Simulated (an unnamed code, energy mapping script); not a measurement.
# NaCrBr3 in a distorted perovskite structure: J from the energies of magnetic orders (octahedra turned by 9°)

Aim: the exchange couplings of NaCrBr3 in a distorted perovskite structure from the energies of a few collinear orders, and the ordering temperature that they give.

Method: PBEsol with U = 3.32 eV on Cr d, ortho-atomic projectors; plane waves, U on orthogonalised atomic orbitals unless named otherwise, collinear spin, no spin–orbit coupling, in the unnamed code.

### 1. The structure

Symmetry: P4/mbm, No. 127, tetragonal system. The conventional cell has a = 7.254 Å, b = 7.254 Å, c = 5.193 Å, α = 90.00°, β = 90.00°, γ = 90.00°. Nearest to Na lie 8 Br at 3.38 to 3.63 Å. Nearest to Cr lie 6 Br at 2.60 Å. Nearest to Br lie 2 Cr at 2.60 Å and 4 Na at 3.63 Å. Nearest to Br lie 2 Cr at 2.60 Å and 2 Na at 3.38 Å. perovskite prototype, lattice guessed from radii. Farther neighbours and most contacts between anions are not listed.

This cell was built for the study (perovskite prototype, lattice guessed from radii), not taken from an experiment; the compound need not form in this structure.

The parent cell was relaxed beforehand in the unnamed code under PBEsol with U = 3.15 eV on Cr d, ortho-atomic projectors, from parallel moments.

This cell differs from the relaxed one by: octahedra turned by 9°. The bonds from the magnetic cation to the anions keep their length, so the cell shrinks in the plane.

The U corrects the self-interaction that lets semilocal functionals spread d and f electrons too far. Its value here is typed, not computed.

### 2. A run to fix the orbital filling

A corrected shell can settle in several orbital fillings. One parallel run, with an occupation width a fifth wider than the orders use, therefore is to supply the occupation matrices. All orders start from them.

File input.yaml:

```yaml
crystal:
  lattice:
    - [5.1295464048, 5.1295464048, 0.0]
    - [-5.1295464048, 5.1295464048, 0.0]
    - [0.0, 0.0, 5.193486846]
  atoms:
    - { symbol: Na, position: [0.0, 0.5, 0.5] }
    - { symbol: Na, position: [0.5, 0.0, 0.5] }
    - { symbol: Cr, position: [0.0, 0.0, 0.0], spin: 3.0 }
    - { symbol: Cr, position: [0.5, 0.5, 0.0], spin: 3.0 }
    - { symbol: Br, position: [0.0, 0.0, 0.5] }
    - { symbol: Br, position: [0.5, 0.5, 0.5] }
    - { symbol: Br, position: [0.28959611, 0.21040389, 0.0] }
    - { symbol: Br, position: [0.71040389, 0.78959611, 0.0] }
    - { symbol: Br, position: [0.21040389, 0.71040389, 0.0] }
    - { symbol: Br, position: [0.78959611, 0.28959611, 0.0] }
magnetization:
  spin_polarized: true
kpoints:
  mp_grid: { grid: [5, 5, 7] }
hamiltonian:
  xc: pbesol
  hubbard:
    sites: [{ species: Cr, l: d, u_eff: 3.32 }]
    projectors: ortho-atomic
scf:
  occupations: { method: fermi_dirac, width: 0.06 }
output:
  eigenvalues: true
```

Started as:

```sh
$ dft run input.yaml --threads 4 --pin off --max-ram 8192MiB --backend cpu --events-out ev --progress --plain --runs-dir out
```

Numbers of over 12 decimals in the logs are rounded to 6 here.

Output:

```text
Engine: dft, aarch64-unknown-linux-gnu
Pseudopotentials: kind: paw
Pseudopotential: Na, paw, valence charge 9, recommended cutoff 420 eV (normal), Na.paw
Pseudopotential: Cr, paw, valence charge 14, recommended cutoff 420 eV (normal), Cr.paw
Pseudopotential: Br, paw, valence charge 7, recommended cutoff 420 eV (normal), Br.paw
Functional definition: PBEsol
  exchange = pbesol_x
  correlation = pbesol_c
Crystal: 10 atoms, lattice volume = 273.305 Å³
Basis set: ecut = 420 eV, 5297 PW (Γ)
Bands: 57, of which v1, the nominal top of the filled ones, is band 44 counted from 1 (43 counted from 0)
Symmetry: 16 space group operations
Space group: P4/mbm (ITA 127), of the structure as read, at distance tolerance 6.5e-5 Å
Magnetic group: BNS 127.387 (UNI 1047), of the structure as read, at distance tolerance 6.5e-5 Å
k-points: 24 of 175
Non-local potential: Na, projectors of the file, l = 0: 3, l = 1: 2, l = 2: 1
Non-local potential: Cr, projectors of the file, l = 0: 3, l = 1: 2, l = 2: 3, l = 3: 1
Non-local potential: Br, projectors of the file, l = 0: 2, l = 1: 2, l = 2: 2
PAW form: soft (Blöchl's): semilocal exchange-correlation on the pseudo side does not see the compensation charge
PAW frozen core: Na, regenerated for the run's functional, and the local potential with it (the file was generated under x = pbe(κ = 0.804, μ = 0.219515), c = pbe(β = 0.066725))
PAW frozen core: Cr, regenerated for the run's functional, and the local potential with it (the file was generated under x = pbe(κ = 0.804, μ = 0.219515), c = pbe(β = 0.066725))
PAW frozen core: Br, regenerated for the run's functional, and the local potential with it (the file was generated under x = pbe(κ = 0.804, μ = 0.219515), c = pbe(β = 0.066725))
PAW one-centre angular grid: Na, 110 points (default); XC on 64 Gauss nodes
PAW one-centre angular grid: Cr, 590 points (default); XC on 64 Gauss nodes
PAW one-centre angular grid: Br, 110 points (default); XC on 64 Gauss nodes
Initial density: superposition of atomic densities (chi_scale 0.1, normalization cell, long waves kept (reshape's long-wave potential 0.01 eV rms))
Starting moments: Σ|m| = 6 μB on 2 of 10 sites
Initial wavefunctions: pseudopotential atomic-orbital guess
Functional: x = pbesol(κ = 0.804, μ = 0.123457), c = pbesol(β = 0.046)
SCF iter   1: F=—  HF=-26075.843835 eV  |F-HF|=—  |Δ(HF+E_count)|=         —  Δρ=5.32e-2 (↑5.32e-2 ↓2.14e-2)  dr2=1.03e1  dr2_m=1.93e0  M=8.009 μB ∫|m|=8.779 μB  β_m=1.00  ethr=3.10e-3  ⟨swp⟩=8.1  Hψ=11662  notcnv=0  defer=17
preconditioner: auto → Kerker (q_TF=auto, 2.259 Å⁻¹)  [metal: Δε(μ)=0.046 eV  Ē_g=8.612 eV  σ=0.060 eV  W_gap=0.19  n_scr=46 (ndim 8)  ℏωp=16.8 eV  f_vac=0.001  D(μ)=2.22/eV (n_scr^D=6)]
[...]
SCF iter  15: F=—  HF=-26074.994497 eV  |F-HF|=—  |Δ(HF+E_count)|=   4.46e-7  Δρ=5.78e-6 (↑5.78e-6 ↓3.19e-6)  dr2=2.01e-7  dr2_m=1.07e-8  M=8.000 μB ∫|m|=8.852 μB  β_m=0.96  ethr=2.05e-9  ⟨swp⟩=2.3  Hψ=4299  notcnv=0  defer=178
SCF iter  16: F=-26074.994497 eV  HF=-26074.994497 eV  |F-HF|=3.73e-9  |Δ(HF+E_count)|=   3.51e-8  Δρ=2.06e-6 (↑2.06e-6 ↓8.12e-7)  dr2=2.50e-8  dr2_m=1.76e-9  M=8.000 μB ∫|m|=8.852 μB  ethr=1.14e-10  ⟨swp⟩=12.2  Hψ=8928  notcnv=0
SCF 1 converged in 16 iterations: F = -26074.994497 eV  dr2 = 2.50e-8
[...]
Symmetry: 8 space group operations
k-points: 36 of 175
[...]
Starting moments: Σ|m| = 6 μB on 2 of 10 sites; this step starts from the density that it was given
[...]
spin=Collinear: Kerker preconditioning applied to the charge; magnetization (m = ρ↑ − ρ↓) channel mixes plain (no charge-response kernel on spin).
[...]
an SCF along what the orbitals of the run's state read of its open shells (or to have them read: on a GPU, or by another smearing), with 8 of the crystal's symmetry operations given up (36 k-points in place of 24), reached no lower state that the run goes on to. This is no proof of a minimum
SCF converged after 16 iterations
Magnetization: 8.0000 μB (48.0000 up, 40.0000 down)
Absolute magnetization: 8.8382 μB (∫|ρ↑−ρ↓|, with the PAW one-centre terms)
Spin contamination: 0.2410 ħ² per cell (⟨S²⟩ above its minimum at these occupations)
Per-site moments (μB) at R_I (Å): [(0.0042073, 1.392909), (0.0042073, 1.392909), (3.685175, 1.071157), (3.685175, 1.071157), (-0.050512, 1.071157), (-0.050512, 1.071157), (-0.054744, 1.071157), (-0.054744, 1.071157), (-0.054744, 1.071157), (-0.054744, 1.071157)]
Free energy (F): -26074.994497 eV
Harris-Foulkes:  -26074.994497 eV  (|F-HF|=3.73e-9)
Internal energy: -26074.974443 eV  (E = F + TS)
E sigma→0 (E₀):  -26074.984470 eV
Entropy (-TS):   -0.020053 eV (-2.005 meV/atom)
Fermi energy:    4.440065 eV
--- Per-component energies (eV) ---
  E_band       = -1199.695744
  E_kinetic    = 1727.495868
  E_local      = -8846.267454  (includes V_loc(G=0)·N_el)
  E_nonlocal   = 830.901711
  E_hartree    = 3406.573106
  E_xc         = -1919.340480
  E_vxc        = -1072.222990  (∫ρ·V_xc dr)
  E_hubbard    = 2.502295  (on-site DFT+U / exact-exchange correction)
  E_vhub       = -10.816811  (the Hubbard potential's part of the band-sum identity)
  E_paw        = -16070.116498  (= ΣΔE_a)
  E_vpaw       = -641.920273  (= ΣTr[D̂ρ^β])
  E_aug_tail   = 0.000620  (compensation charges beyond the density's cutoff)
  E_ewald      = -5207.706620
  E_core_change = 0.983009  (= ΣΔE_core)
  E_smearing   = -0.020053  (= −TS)
  E_closure    = -0.000000  (closes the sum)
  Σ components = -26074.994497   (vs F -26074.994497, Δ=0.00e0)
--- Band table (eV; the first three rows and the last of 48) ---
  k-point 0 ↑: bands = [... 40 lower, 2.5804, 2.6531, 2.6531, 2.7359, 3.0739, 3.0739, 3.3291, 3.3783, ... 9 higher]
  k-point 1 ↑: bands = [... 40 lower, 2.5991, 2.7097, 2.7097, 2.7430, 3.0603, 3.0603, 3.3803, 3.7484, ... 9 higher]
  k-point 2 ↑: bands = [... 40 lower, 2.6360, 2.7598, 2.9072, 2.9072, 3.0357, 3.0357, 3.3855, 4.1658, ... 9 higher]
  k-point 23 ↓: bands = [... 40 lower, 8.0274, 8.1417, 8.4176, 8.5697, 8.6682, 8.6802, 8.6951, 8.7417, ... 9 higher]
Occupation matrices written to <dir>
```

It took 3.4 min on 4 threads of Arm Neoverse N1, shared host; peak memory 2.7 GiB.

This step gave:

```
final state                       : ferromagnetic
electrons in the corrected shells : 4.766, 4.766 e
largest moment                    : 3.685 μB
```

### 3. Parallel start in cell A (10 atoms)

Each cell gets its own parallel run on the same mesh, so that most of the mesh error cancels in the differences.

This run holds the same structure in another cell (a 7.254 → 5.193 Å, c 5.193 → 7.254 Å).

File input.yaml:

```yaml
crystal:
  lattice:
    - [0.0, 0.0, 5.193486846]
    - [5.1295464048, 5.1295464048, 0.0]
    - [-5.1295464048, 5.1295464048, 0.0]
  atoms:
    - { symbol: Na, position: [0.5, 0.0, 0.5] }
    - { symbol: Na, position: [0.5, 0.5, 0.0] }
    - { symbol: Cr, position: [0.0, 0.0, 0.0], spin: 3.0 }
    - { symbol: Cr, position: [0.0, 0.5, 0.5], spin: 3.0 }
    - { symbol: Br, position: [0.5, 0.0, 0.0] }
    - { symbol: Br, position: [0.5, 0.5, 0.5] }
    - { symbol: Br, position: [0.0, 0.28959611, 0.21040389] }
    - { symbol: Br, position: [0.0, 0.71040389, 0.78959611] }
    - { symbol: Br, position: [0.0, 0.21040389, 0.71040389] }
    - { symbol: Br, position: [0.0, 0.78959611, 0.28959611] }
magnetization:
  spin_polarized: true
kpoints:
  mp_grid: { grid: [7, 5, 5] }
hamiltonian:
  xc: pbesol
  hubbard:
    sites:
      - { species: Cr, l: d, u_eff: 3.32 }
      - { site: 2, l: d, u_eff: 3.32, starting_ns: [{ spin: up, occupation_matrix: cr3_major }, { spin: down, occupation_matrix: cr3_minor }] }
      - { site: 3, l: d, u_eff: 3.32, starting_ns: [{ spin: up, occupation_matrix: cr4_major }, { spin: down, occupation_matrix: cr4_minor }] }
    projectors: ortho-atomic
    occupation_matrices:
      cr3_major:
        matrix:
          - [0.714, 0.0, 0.0, 0.0, 0.0]
          - [0.0, 0.993, 0.0, 0.0, 0.0]
          - [0.0, 0.0, 0.993, 0.0, 0.0]
          - [0.0, 0.0, 0.0, 0.744, 0.087]
          - [0.0, 0.0, 0.0, 0.087, 0.962]
      cr3_minor:
        matrix:
          - [0.12, 0.0, 0.0, 0.0, 0.0]
          - [0.0, 0.04, 0.0, 0.0, 0.0]
          - [0.0, 0.0, 0.04, 0.0, 0.0]
          - [0.0, 0.0, 0.0, 0.115, -0.021]
          - [0.0, 0.0, 0.0, -0.021, 0.045]
      cr4_major:
        matrix:
          - [0.714, 0.0, 0.0, 0.0, 0.0]
          - [0.0, 0.993, 0.0, 0.0, 0.0]
          - [0.0, 0.0, 0.993, 0.0, 0.0]
          - [0.0, 0.0, 0.0, 0.744, -0.087]
          - [0.0, 0.0, 0.0, -0.087, 0.962]
      cr4_minor:
        matrix:
          - [0.12, 0.0, 0.0, 0.0, 0.0]
          - [0.0, 0.04, 0.0, 0.0, 0.0]
          - [0.0, 0.0, 0.04, 0.0, 0.0]
          - [0.0, 0.0, 0.0, 0.115, 0.021]
          - [0.0, 0.0, 0.0, 0.021, 0.045]
scf:
  occupations: { method: fermi_dirac, width: 0.05 }
output:
  eigenvalues: true
```

Output:

```text
[...]
Crystal: 10 atoms, lattice volume = 273.305 Å³
Basis set: ecut = 420 eV, 5297 PW (Γ)
Bands: 57, of which v1, the nominal top of the filled ones, is band 44 counted from 1 (43 counted from 0)
[... 1 set-up line left out ...]
[...]
k-points: 24 of 175
[...]
Starting moments: Σ|m| = 6 μB on 2 of 10 sites
[...]
SCF iter   1: F=—  HF=-26076.257910 eV  |F-HF|=—  |Δ(HF+E_count)|=         —  Δρ=5.12e-2 (↑5.12e-2 ↓2.18e-2)  dr2=8.69e0  dr2_m=1.95e0  M=8.001 μB ∫|m|=8.802 μB  β_m=1.00  ethr=3.10e-3  ⟨swp⟩=8.1  Hψ=11561  notcnv=0  defer=10
[...]
SCF iter  15: F=-26074.991368 eV  HF=-26074.991368 eV  |F-HF|=1.43e-8  |Δ(HF+E_count)|=   6.71e-8  Δρ=1.12e-6 (↑1.12e-6 ↓1.12e-6)  dr2=1.54e-8  dr2_m=3.39e-11  M=8.000 μB ∫|m|=8.852 μB  ethr=1.14e-10  ⟨swp⟩=2.5  Hψ=5974  notcnv=0
SCF 1 converged in 15 iterations: F = -26074.991368 eV  dr2 = 1.54e-8
[...]
SCF converged after 15 iterations
Magnetization: 8.0000 μB (48.0000 up, 40.0000 down)
Absolute magnetization: 8.8383 μB (∫|ρ↑−ρ↓|, with the PAW one-centre terms)
[...]
Per-site moments (μB) at R_I (Å): [(0.00421297, 1.392909), (0.00421297, 1.392909), (3.685186, 1.071157), (3.685186, 1.071157), (-0.050569, 1.071157), (-0.050569, 1.071157), (-0.054706, 1.071157), (-0.054706, 1.071157), (-0.054706, 1.071157), (-0.054706, 1.071157)]
Free energy (F): -26074.991368 eV
[...]
Internal energy: -26074.976812 eV  (E = F + TS)
E sigma→0 (E₀):  -26074.984090 eV
Entropy (-TS):   -0.014556 eV (-1.456 meV/atom)
Fermi energy:    4.439715 eV
[...]
--- Specified on-site occupations, and those of the state reported ---
  electrons in the specified blocks: 9.5320 specified, 9.5311 found
  site 2 (l=d) ↑: largest change of an orbital's occupation 0.0012; electrons 4.4060 specified, 4.4072 found; spectral distance 0.0013
[...]
site 3 (l=d) ↓: largest change of an orbital's occupation 0.0005; electrons 0.3600 specified, 0.3584 found; spectral distance 0.0008
[...]
--- Band table (eV; the first three rows and the last of 48) ---
  k-point 0 ↑: bands = [... 40 lower, 2.5810, 2.6532, 2.6532, 2.7363, 3.0738, 3.0738, 3.3312, 3.3766, ... 9 higher]
  k-point 1 ↑: bands = [... 40 lower, 2.4780, 2.6276, 2.6632, 2.8472, 3.0216, 3.0340, 3.3823, 3.5058, ... 9 higher]
  k-point 2 ↑: bands = [... 40 lower, 2.6262, 2.7022, 2.7701, 2.7969, 2.8704, 2.9251, 3.4382, 3.4801, ... 9 higher]
  k-point 23 ↓: bands = [... 40 lower, 8.0282, 8.1425, 8.4176, 8.5696, 8.6684, 8.6802, 8.6956, 8.7427, ... 9 higher]
Occupation matrices written to <dir>
```

It took 52 s on 4 threads; peak memory 1.1 GiB; 2.5 min of CPU time.

Spin moment in the sphere by atom:

```
atom  spin moment in the sphere (μB)
 Na1                            0.00
 Na2                            0.00
 Cr3                            3.69
 Cr4                            3.69
 Br5                           -0.05
 Br6                           -0.05
 Br7                           -0.05
 Br8                           -0.05
 Br9                           -0.05
Br10                           -0.05
```

The run ends ferromagnetic.

### 4. Run 2 (compensated +−; cell A, 10 atoms)

This order reverses 4 of the 4 neighbours at 5.13 Å, counted for an average magnetic atom.

Edit input.yaml of step 3 so:

```diff
@@ -9,3 +9,3 @@
     - { symbol: Cr, position: [0.0, 0.0, 0.0], spin: 3.0 }
-    - { symbol: Cr, position: [0.0, 0.5, 0.5], spin: 3.0 }
+    - { symbol: Cr, position: [0.0, 0.5, 0.5], spin: -3.0 }
     - { symbol: Br, position: [0.5, 0.0, 0.0] }
@@ -26,3 +26,3 @@
       - { site: 2, l: d, u_eff: 3.32, starting_ns: [{ spin: up, occupation_matrix: cr3_major }, { spin: down, occupation_matrix: cr3_minor }] }
-      - { site: 3, l: d, u_eff: 3.32, starting_ns: [{ spin: up, occupation_matrix: cr4_major }, { spin: down, occupation_matrix: cr4_minor }] }
+      - { site: 3, l: d, u_eff: 3.32, starting_ns: [{ spin: up, occupation_matrix: cr4_minor }, { spin: down, occupation_matrix: cr4_major }] }
     projectors: ortho-atomic
```

Output:

```text
[...]
Crystal: 10 atoms, lattice volume = 273.305 Å³
Basis set: ecut = 420 eV, 5297 PW (Γ)
Bands: 57, of which v1, the nominal top of the filled ones, is band 44 counted from 1 (43 counted from 0)
[... 1 set-up line left out ...]
[...]
k-points: 28 of 175
[...]
Starting moments: Σ|m| = 6 μB on 2 of 10 sites
Starting magnetic order: altermagnet, g-wave, planar spin-momentum locking; spin-degenerate planes through Γ normal to [0 0 1], [0 1 -1], [0 1 0], [0 1 1] of the run's lattice
[...]
SCF iter   1: F=—  HF=-26075.799854 eV  |F-HF|=—  |Δ(HF+E_count)|=         —  Δρ=3.91e-2 (↑3.91e-2 ↓3.91e-2)  dr2=9.13e0  dr2_m=1.84e0  M=-0.000 μB ∫|m|=8.531 μB  β_m=1.00  ethr=3.10e-3  ⟨swp⟩=6.2  Hψ=12665  notcnv=0  defer=146
[...]
SCF iter  15: F=—  HF=-26074.771537 eV  |F-HF|=—  |Δ(HF+E_count)|=   6.02e-2  Δρ=1.36e-2 (↑1.36e-2 ↓1.27e-2)  dr2=2.42e0  dr2_m=5.91e-2  M=-1.097 μB ∫|m|=8.499 μB  β_m=0.30  ethr=1.92e-5  ⟨swp⟩=1.8  Hψ=3165  notcnv=0  defer=255
[...]
spin-set hold released at iteration 15 (site moments' squared step at or under half its running peak, from the soft ceiling on): the magnetisation degrees of freedom join the quasi-Newton model from the next iteration; the mixer history was flushed
SCF iter  16: F=—  HF=-26074.491015 eV  |F-HF|=—  |Δ(HF+E_count)|=   2.81e-1  Δρ=7.22e-3 (↑7.22e-3 ↓4.98e-3)  dr2=9.20e-2  dr2_m=5.21e-2  M=-0.672 μB ∫|m|=8.501 μB  β_m=0.30  ethr=1.92e-5  ⟨swp⟩=4.3  Hψ=7628  notcnv=0  defer=255
[...]
SCF iter  54: F=—  HF=-26074.521378 eV  |F-HF|=—  |Δ(HF+E_count)|=   6.70e-5  Δρ=3.08e-4 (↑1.16e-4 ↓3.08e-4)  dr2=4.04e-4  dr2_m=6.85e-5  M=-0.542 μB ∫|m|=8.446 μB  ethr=1.93e-7  ⟨swp⟩=12.0  Hψ=15427  notcnv=0
[...]
iteration 54: the SCF's residuals had fallen too slowly under its mixing. It goes on by minimising its free energy, and can end on another state than longer mixing would; under `scf.algorithm: density_mixing` no SCF does so, but by `scf.convergence.dm_fallback`
SCF iter  55: F=—  HF=-26074.522251 eV  |F-HF|=—  |Δ(HF+E_count)|=   8.73e-4  Δρ=2.45e-4 (↑1.58e-4 ↓2.45e-4)  dr2=3.47e-4  dr2_m=3.56e-5  M=-0.556 μB ∫|m|=8.439 μB  ethr=1.93e-7  ⟨swp⟩=8.1  Hψ=21361  notcnv=0
[...]
SCF iter  60: F=-26074.524615 eV  HF=-26074.524615 eV  |F-HF|=1.35e-8  |Δ(HF+E_count)|=  1.75e-10  Δρ=1.78e-6 (↑9.37e-7 ↓1.78e-6)  dr2=1.43e-8  dr2_m=1.26e-9  M=-0.549 μB ∫|m|=8.403 μB  ethr=1.61e-11  ⟨swp⟩=1.1  Hψ=10002  notcnv=0
SCF 1 converged in 60 iterations: F = -26074.524615 eV  dr2 = 1.43e-8
[...]
SCF converged after 60 iterations
Magnetization: -0.5490 μB (43.7255 up, 44.2745 down)
Absolute magnetization: 8.3986 μB (∫|ρ↑−ρ↓|, with the PAW one-centre terms)
[...]
Per-site moments (μB) at R_I (Å): [(7.189927885444681e-5, 1.392909), (7.189927885400718e-5, 1.392909), (3.416104, 1.071157), (-3.754453, 1.071157), (-0.015998, 1.071157), (0.042875, 1.071157), (-0.028362, 1.071157), (-0.028362, 1.071157), (-0.028362, 1.071157), (-0.028362, 1.071157)]
Free energy (F): -26074.524615 eV
[...]
Internal energy: -26074.510371 eV  (E = F + TS)
E sigma→0 (E₀):  -26074.517493 eV
Entropy (-TS):   -0.014244 eV (-1.424 meV/atom)
Fermi energy:    4.576592 eV
[...]
--- Specified on-site occupations, and those of the state reported ---
  electrons in the specified blocks: 9.5320 specified, 9.4393 found
[...]
--- Band table (eV; the first three rows and the last of 56) ---
  k-point 0 ↑: bands = [... 40 lower, 2.5752, 2.6740, 2.6740, 2.8226, 4.9851, 6.5519, 7.4812, 7.9732, ... 9 higher]
  k-point 1 ↑: bands = [... 40 lower, 2.6009, 2.6176, 2.6282, 2.7966, 5.0244, 6.8402, 7.7300, 7.9743, ... 9 higher]
  k-point 2 ↑: bands = [... 40 lower, 2.5718, 2.6157, 2.6873, 2.7088, 5.0839, 7.4731, 7.9741, 8.1754, ... 9 higher]
  k-point 27 ↓: bands = [... 40 lower, 3.0946, 3.1149, 3.2470, 4.1521, 5.5233, 7.4104, 7.7567, 8.0679, ... 9 higher]
Occupation matrices written to <dir>
```

Elapsed: 6.6 min, on 4 threads; peak memory 2.2 GiB; 21 min of CPU time.

Spin moment in the sphere by atom:

```
atom  spin moment in the sphere (μB)
 Na1                            0.00
 Na2                            0.00
 Cr3                            3.42
 Cr4                           -3.75
 Br5                           -0.02
 Br6                            0.04
 Br7                           -0.03
 Br8                           -0.03
 Br9                           -0.03
Br10                           -0.03
```

The run ends ferrimagnetic, 233.30 meV a magnetic atom above the parallel order of its cell, a difference that unlike orbital or electronic states can set, not exchange alone (energies taken at zero occupation width, not the printed F).

### 5. The fit

Each energy difference is a sum of couplings weighted by the pairs that the order reverses. A few near shells are fitted to the differences by least squares. Energies are those extrapolated to zero occupation width, not the free energies F.

The orders that converged (zero: parallel moments in the same cell):

```
         order  atoms  energy (meV a magnetic atom)  moments (μB)  moments kept as typed  opposed neighbours at 5.13 Å
      parallel     10                          0.00          3.69                    yes                             0
compensated +−     10                        233.30  3.42 to 3.75                    yes                             4
```

Fitted to E = −Σ J e·e over ordered pairs of unit vectors (J > 0 favours parallel moments):

```
 pair  distance (Å)  neighbours  J (meV)
Cr–Cr          5.13           4     29.2
```

### 6. Outcome

```
couplings : not to be trusted
```

**Reading.** Between the runs the occupations of the corrected shell change by more than 0.2 electrons in one orbital, or the parallel runs differ in their moments. Whether a run was caught in another orbital state or the shell answers to the reversal itself, the energy differences hold more than the exchange of fixed moments, so a Heisenberg reading is in doubt. The cell was built from a prototype and relaxed before the change was imposed without further relaxation; a distortion that needs a larger cell, or another structure that the compound may prefer, is not captured.

[Logs and program files are shortened in this print: banners, set-up blocks, solver, clock and traceback lines can be left out without a mark of their own.]

[Logs are printed without paths, hosts, clocks, repeated set-up lines and the standing remarks that a program may print on its own settings, such as how far it seeks lower states.]

[Hosts, paths, dates, database ids (printed as entryN), source tags and the programs' standing remarks are cut or masked in the printed files.]

[Where a cell is said to come from a database of computed structures, the database is the Materials Project.]
